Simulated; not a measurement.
## Pb2SeO (built on the sites of a database entry of PbSe): phonons and vibrational spectra

Wanted: phonon frequencies of Pb2SeO (built on the sites of a database entry of PbSe) and what follows from them.

Method: DFT PBEsol, scalar-relativistic, plane waves, PAW.

The structure was built from a prototype and need not be the compound's stable phase.

**1. Set-up**

Symmetry: Amm2, No. 38, orthorhombic system. Conventional cell: a = 4.263 Å, b = 4.128 Å, c = 11.752 Å, α = 90.00°, β = 90.00°, γ = 90.00°. Pb has 1 Se at 2.70 Å nearest. Pb has 1 O at 2.70 Å and 4 Se at 2.97 Å nearest. Nearest to Se lie 5 Pb at 2.70 to 2.97 Å. O has 1 Pb at 2.70 Å nearest. Farther neighbours and most contacts between anions are not listed.

**2. Coarse relaxation**

A rough relaxation comes first, because large forces or stress need no tight tolerances yet.

input.yaml

```yaml
crystal:
  lattice:
    - [2.06425, -5.87599, 0.0]
    - [2.06425, 5.87599, 0.0]
    - [0.0, 0.0, 4.26333]
  atoms:
    - { symbol: Pb, position: [0.63176073, 0.36823927, 0.75] }
    - { symbol: Pb, position: [0.36823927, 0.63176073, 0.25] }
    - { symbol: Se, position: [0.86128996, 0.13871004, 0.75] }
    - { symbol: O, position: [0.13871004, 0.86128996, 0.25] }
kpoints:
  mp_grid: { grid: [6, 6, 6] }
hamiltonian:
  xc: pbesol
scf:
  occupations: { method: gaussian, width: 0.1 }
output:
  forces: true
  stress: true
  eigenvalues: true
relax:
  adjacent_minimum: "off"
  f_tol: 0.05
  max_steps: 80
  cell: { stress_tol: 0.5 }
```

Run with:

```console
$ dft run input.yaml --threads 8 --pin off --max-ram 14336MiB --backend cpu --events-out ev --progress --plain --runs-dir out
```

Numbers of over 12 decimals in the logs are rounded to 6 here.

The program printed:

```text
The last accepted step is kept in <dir> (removed where the run ends without a failure and the disk answers)
Engine: dft, x86_64-unknown-linux-gnu
Pseudopotentials: kind: paw
Pseudopotential: Pb, paw, valence charge 14, recommended cutoff 420 eV (normal), Pb.paw
Pseudopotential: Se, paw, valence charge 16, recommended cutoff 420 eV (normal), Se.paw
[...]
cell:  # Å, volume = 93.0439 Å³
    - [2.012659, -5.600017, 3.647861952182998e-18]
    - [2.012659, 5.600017, 3.647861952183006e-18]
    - [7.533990212716656e-18, 0, 4.127610]
  atoms:
    - { symbol: Pb, position: [0.618204, 0.381796, 0.75] }
    - { symbol: Pb, position: [0.348430, 0.651570, 0.25] }
    - { symbol: Se, position: [0.880522, 0.119478, 0.75] }
    - { symbol: O, position: [0.152844, 0.847156, 0.25] }
[key lines of the parts left out:]
SCF converged after 6 iterations
Free energy (F): -29494.492128 eV
Fermi energy:    9.598688 eV
P = ⅓ Tr σ = -0.3440 GPa (-3.440 kbar)
```

It took 11 s on 8 threads of Intel Xeon Platinum 8488C (Sapphire Rapids), shared host; peak memory 0.65 GiB; 83 s of CPU time.

The steps of the relaxation:

| step | energy less that of the first step (eV) | largest force component (eV/Å) | pressure (GPa) | volume (Å³) |
| --- | --- | --- | --- | --- |
| 1 | 0.0000 | 1.2685 | -5.15 | 103.42 |
| 2 | -0.5773 | 0.6257 | -1.25 | 96.06 |
| 3 | -0.3075 | 3.5554 | 4.70 | 93.71 |
| 4 | -0.6286 | 0.3416 | -0.28 | 93.32 |
| 5 | -0.6440 | 0.1068 | 0.25 | 92.39 |
| 6 | -0.6468 | 0.0248 | -0.24 | 93.04 |
| 7* | -0.6409 | 0.0248 | -0.34 | 93.04 |

Relaxation steps marked * repeat the geometry before them on a plane-wave basis chosen anew for their cell, so energy and pressure can jump there. Relaxation step 3 was tried and not accepted.

The run keeps the 4 symmetry operations that it works with, so distortions that break them were not tested.

| conventional cell, symmetrised | before | after | change |
| --- | --- | --- | --- |
| a (Å) | 4.263 | 4.128 | -3.2 % |
| b (Å) | 4.128 | 4.025 | -2.5 % |
| c (Å) | 11.752 | 11.200 | -4.7 % |
| volume (Å³/atom) | 25.86 | 23.26 | -10.0 % |

The atoms that moved most (Å, as changes of fractional coordinates times the final cell):

| atom | dx | dy | dz | length |
| --- | --- | --- | --- | --- |
| Pb2 | 0.000 | 0.222 | 0.000 | 0.222 |
| Se3 | 0.000 | -0.215 | 0.000 | 0.215 |
| O4 | 0.000 | -0.158 | 0.000 | 0.158 |
| Pb1 | 0.000 | 0.152 | 0.000 | 0.152 |

Numbers from this step:

```
pressure          : -0.3440 GPa
volume per atom   : 23.26 Å³
gap on the k-mesh : 0 eV
```

In this step the volume went from 25.86 to 23.26 Å³/atom.

**3. Relaxation, k-mesh 12×12×10, smearing width 0.1 eV**

The cell and atoms are relaxed, since residual forces and stress would shift the frequencies.

input.yaml

```yaml
crystal:
  lattice:
    - [2.0126586536, -5.6000169309, 0.0]
    - [2.0126586536, 5.6000169309, 0.0]
    - [0.0, 0.0, 4.1276096979]
  atoms:
    - { symbol: Pb, position: [0.6182036538, 0.3817963462, 0.75] }
    - { symbol: Pb, position: [0.3484303652, 0.6515696348, 0.25] }
    - { symbol: Se, position: [0.8805220305, 0.1194779695, 0.75] }
    - { symbol: O, position: [0.1528439505, 0.8471560495, 0.25] }
kpoints:
  mp_grid: { grid: [12, 12, 10] }
hamiltonian:
  xc: pbesol
scf:
  occupations: { method: gaussian, width: 0.1 }
output:
  forces: true
  stress: true
  eigenvalues: true
relax:
  adjacent_minimum: "off"
  f_tol: 0.005
  max_steps: 80
  cell: { stress_tol: 0.05 }
```

The program printed:

```text
[...]
Crystal: 4 atoms, lattice volume = 93.044 Å³
Basis set: ecut = 420 eV, 1813 PW (Γ), exchange–correlation on 80×80×60 points (8 copies of the dense FFT grid, shifted against one another)
Bands: 30, of which v1, the nominal top of the filled ones, is band 25 counted from 1 (24 counted from 0)
Symmetry: 4 space group operations
[...]
k-points: 258 of 1440 (time reversal used)
[...]
cell:  # Å, volume = 93.8816 Å³
    - [1.864399, -6.506403, 1.5212727262649503e-17]
    - [1.864399, 6.506403, 1.5212727262649522e-17]
    - [3.119863394048701e-17, 0, 3.869639]
  atoms:
    - { symbol: Pb, position: [0.605744, 0.394256, 0.75] }
    - { symbol: Pb, position: [0.323256, 0.676744, 0.25] }
    - { symbol: Se, position: [0.921368, 0.078632, 0.75] }
    - { symbol: O, position: [0.149632, 0.850368, 0.25] }
[key lines of the parts left out:]
SCF converged after 8 iterations
Free energy (F): -29494.590298 eV
Fermi energy:    9.717460 eV
P = ⅓ Tr σ = 0.0058 GPa (0.058 kbar)
```

The job ended after 2.9 min (8 threads; peak memory 1 GiB; 22 min of CPU time).

The steps of the relaxation (22 of 26):

| step | energy less that of the first step (eV) | largest force component (eV/Å) | pressure (GPa) | volume (Å³) |
| --- | --- | --- | --- | --- |
| 1 | 0.0000 | 0.0207 | -0.21 | 93.04 |
| 2 | -0.0037 | 0.0219 | 0.19 | 92.15 |
| 3 | -0.0034 | 0.0468 | -0.11 | 92.56 |
| 5 | -0.0039 | 0.0118 | 0.02 | 92.44 |
| 6 | -0.0039 | 0.0109 | 0.02 | 92.44 |
| 7 | -0.0042 | 0.0174 | 0.00 | 92.38 |
| 8 | -0.0137 | 0.1971 | 0.08 | 91.73 |
| 9 | 0.0137 | 0.4200 | 0.38 | 91.44 |
| 11 | -0.0579 | 0.0297 | 0.31 | 92.66 |
| 12 | -0.0688 | 0.2251 | 0.40 | 93.48 |
| 13 | -0.0811 | 0.3342 | 0.83 | 91.97 |
| 14 | -0.0608 | 0.5255 | -0.11 | 93.75 |
| 15 | -0.0918 | 0.0827 | -0.25 | 93.51 |
| 16 | -0.0927 | 0.0350 | 0.22 | 93.10 |
| 18* | -0.1106 | 0.0123 | 0.22 | 93.34 |
| 19 | -0.1155 | 0.0085 | 0.09 | 93.64 |
| 20 | -0.1169 | 0.0153 | 0.00 | 93.87 |
| 21 | -0.1168 | 0.0271 | 0.01 | 93.87 |
| 22 | -0.1169 | 0.0055 | -0.01 | 93.87 |
| 24* | -0.1181 | 0.0005 | 0.01 | 93.87 |
| 25 | -0.1182 | 0.0004 | 0.01 | 93.88 |
| 26* | -0.1182 | 0.0004 | 0.01 | 93.88 |

Relaxation steps marked * repeat the geometry before them on a plane-wave basis chosen anew for their cell, so energy and pressure can jump there. Other such steps can lie between the rows shown. Relaxation steps 9, 14, 21 were tried and not accepted.

Forces are held to the 4 operations that the run works with; a distortion that breaks them can't arise in this run.

| cell as run | before | after | change |
| --- | --- | --- | --- |
| a (Å) | 5.951 | 6.768 | +13.7 % |
| b (Å) | 5.951 | 6.768 | +13.7 % |
| c (Å) | 4.128 | 3.870 | -6.2 % |
| γ (°) | 140.46 | 148.02 | +5.4 % |
| volume (Å³/atom) | 23.26 | 23.47 | +0.9 % |

The atoms that moved most (Å, as changes of fractional coordinates times the final cell):

| atom | dx | dy | dz | length |
| --- | --- | --- | --- | --- |
| Se3 | 0.000 | -0.532 | 0.000 | 0.532 |
| Pb2 | 0.000 | 0.328 | 0.000 | 0.328 |
| Pb1 | 0.000 | 0.162 | 0.000 | 0.162 |
| O4 | 0.000 | 0.042 | 0.000 | 0.042 |

The relaxed structure:

```xyz
4
Lattice="1.8644 -6.5064 0.0000 1.8644 6.5064 0.0000 0.0000 0.0000 3.8696" Properties=species:S:1:pos:R:3 pbc="T T T"
Pb    1.8644   -1.3760    2.9022
Pb    1.8644    2.2999    0.9674
Se    1.8644   -5.4832    2.9022
O     1.8644    4.5593    0.9674
```

Numbers from this step:

```
pressure           : 0.005843 GPa
volume per atom    : 23.47 Å³
gap on the k-mesh  : 0.3332 eV
direct gap on mesh : 0.7805 eV
```

In this step the volume went from 23.26 to 23.47 Å³/atom.

**4. Bringing the structure to rest, k-mesh 8×8×8, smearing width 0.02 eV**

The relaxation is repeated from its end, on the mesh and smearing that suit the cell and gap now reached.

input.yaml, the sections that differ from step 3:

```yaml
crystal:
  lattice:
    - [1.8643991924, -6.5064031681, 0.0]
    - [1.8643991924, 6.5064031681, 0.0]
    - [0.0, 0.0, 3.86963921]
  atoms:
    - { symbol: Pb, position: [0.6057438793, 0.3942561207, 0.75] }
    - { symbol: Pb, position: [0.3232562869, 0.6767437131, 0.25] }
    - { symbol: Se, position: [0.9213679233, 0.0786320767, 0.75] }
    - { symbol: O, position: [0.1496319105, 0.8503680895, 0.25] }
kpoints:
  mp_grid: { grid: [8, 8, 8] }
scf:
  occupations: { method: gaussian, width: 0.02 }
# hamiltonian, output, relax: as in step 3
```

The program printed:

```text
[...]
Crystal: 4 atoms, lattice volume = 93.882 Å³
Basis set: ecut = 420 eV, 1819 PW (Γ), exchange–correlation on 96×96×54 points (8 copies of the dense FFT grid, shifted against one another)
Bands: 30, of which v1, the nominal top of the filled ones, is band 25 counted from 1 (24 counted from 0)
Symmetry: 4 space group operations
[...]
k-points: 105 of 512 (time reversal used)
[...]
--- Relaxed structure (1 steps of the walk, 1 accepted, 1 SCFs on fresh bases) ---
[...]
cell:  # Å, volume = 93.8816 Å³
    - [1.8643991924, -6.5064031681, 0.0]
    - [1.8643991924, 6.5064031681, 0.0]
    - [0.0, 0.0, 3.86963921]
  atoms:
    - { symbol: Pb, position: [0.6057438793, 0.3942561207, 0.75] }
    - { symbol: Pb, position: [0.323256, 0.6767437131, 0.25] }
    - { symbol: Se, position: [0.921368, 0.0786320767, 0.75] }
    - { symbol: O, position: [0.149632, 0.8503680895, 0.25] }
[key lines of the parts left out:]
SCF converged after 9 iterations
Free energy (F): -29494.591180 eV
Fermi energy:    9.714338 eV
P = ⅓ Tr σ = -0.0044 GPa (-0.044 kbar)
```

Run time: 6.1 s. Hardware: 8 threads; peak memory 0.72 GiB.

Little changed from the start: no atom moved by 0.005 Å and no cell edge by 0.1 %.

This step gave:

| Quantity | Value |
| --- | --- |
| pressure | -0.004389 GPa |
| gap on the k-mesh | 0.3392 eV |
| direct gap on mesh | 0.7815 eV |

In this step the volume went from 23.47 to 23.47 Å³/atom.

**5. Tight relaxation**

Phonons need a cell at rest on their own settings, so the relaxation is repeated with tight tolerances on forces and stress on the k mesh and occupations of the first response run.

Edit input.yaml of step 4 so:

```diff
@@ -15,3 +15,3 @@
 scf:
-  occupations: { method: gaussian, width: 0.02 }
+  occupations: { method: fixed }
 output:
@@ -22,4 +22,4 @@
   adjacent_minimum: "off"
-  f_tol: 0.005
-  max_steps: 80
-  cell: { stress_tol: 0.05 }
+  f_tol: 0.001
+  max_steps: 60
+  cell: { stress_tol: 0.01 }
```

The program printed:

```text
[...]
Crystal: 4 atoms, lattice volume = 93.882 Å³
Basis set: ecut = 420 eV, 1819 PW (Γ), exchange–correlation on 96×96×54 points (8 copies of the dense FFT grid, shifted against one another)
Bands: 30, of which v1, the nominal top of the filled ones, is band 25 counted from 1 (24 counted from 0)
Symmetry: 4 space group operations
[...]
k-points: 105 of 512 (time reversal used)
[...]
--- Relaxed structure (5 steps of the walk, 4 accepted, 1 SCFs on fresh bases) ---
[...]
cell:  # Å, volume = 93.8702 Å³
    - [1.864145, -6.512077, 0.0]
    - [1.864145, 6.512077, 0.0]
    - [0.0, 0.0, 3.866325]
  atoms:
    - { symbol: Pb, position: [0.605716, 0.394284, 0.750000] }
    - { symbol: Pb, position: [0.323206, 0.676794, 0.25] }
    - { symbol: Se, position: [0.921406, 0.078594, 0.750000] }
    - { symbol: O, position: [0.149672, 0.850328, 0.25] }
[key lines of the parts left out:]
SCF converged after 6 iterations
Free energy (F): -29494.591198 eV
Fermi energy:    9.542712 eV
P = ⅓ Tr σ = 0.0031 GPa (0.031 kbar)
```

The job ended after 16 s (8 threads; peak memory 0.74 GiB; 2 min of CPU time).

Little changed from the start: no atom moved by 0.005 Å and no cell edge by 0.1 %.

Numbers from this step:

| Quantity | Value |
| --- | --- |
| pressure | 0.003126 GPa |
| gap on the k-mesh | 0.3449 eV |
| direct gap on mesh | 0.7848 eV |

The largest force component left is 0.15 meV/Å and the pressure is 0.003 GPa, within the tolerances set. The cell now holds 23.47 Å³/atom.

[end of part 1 of 2]

[Logs are printed without paths, hosts, clocks, repeated set-up lines and the standing remarks that a program may print on its own settings, such as how far it seeks lower states.]

[Hosts, paths, dates, database ids (printed as entryN), source tags and the programs' standing remarks are cut or masked in the printed files.]
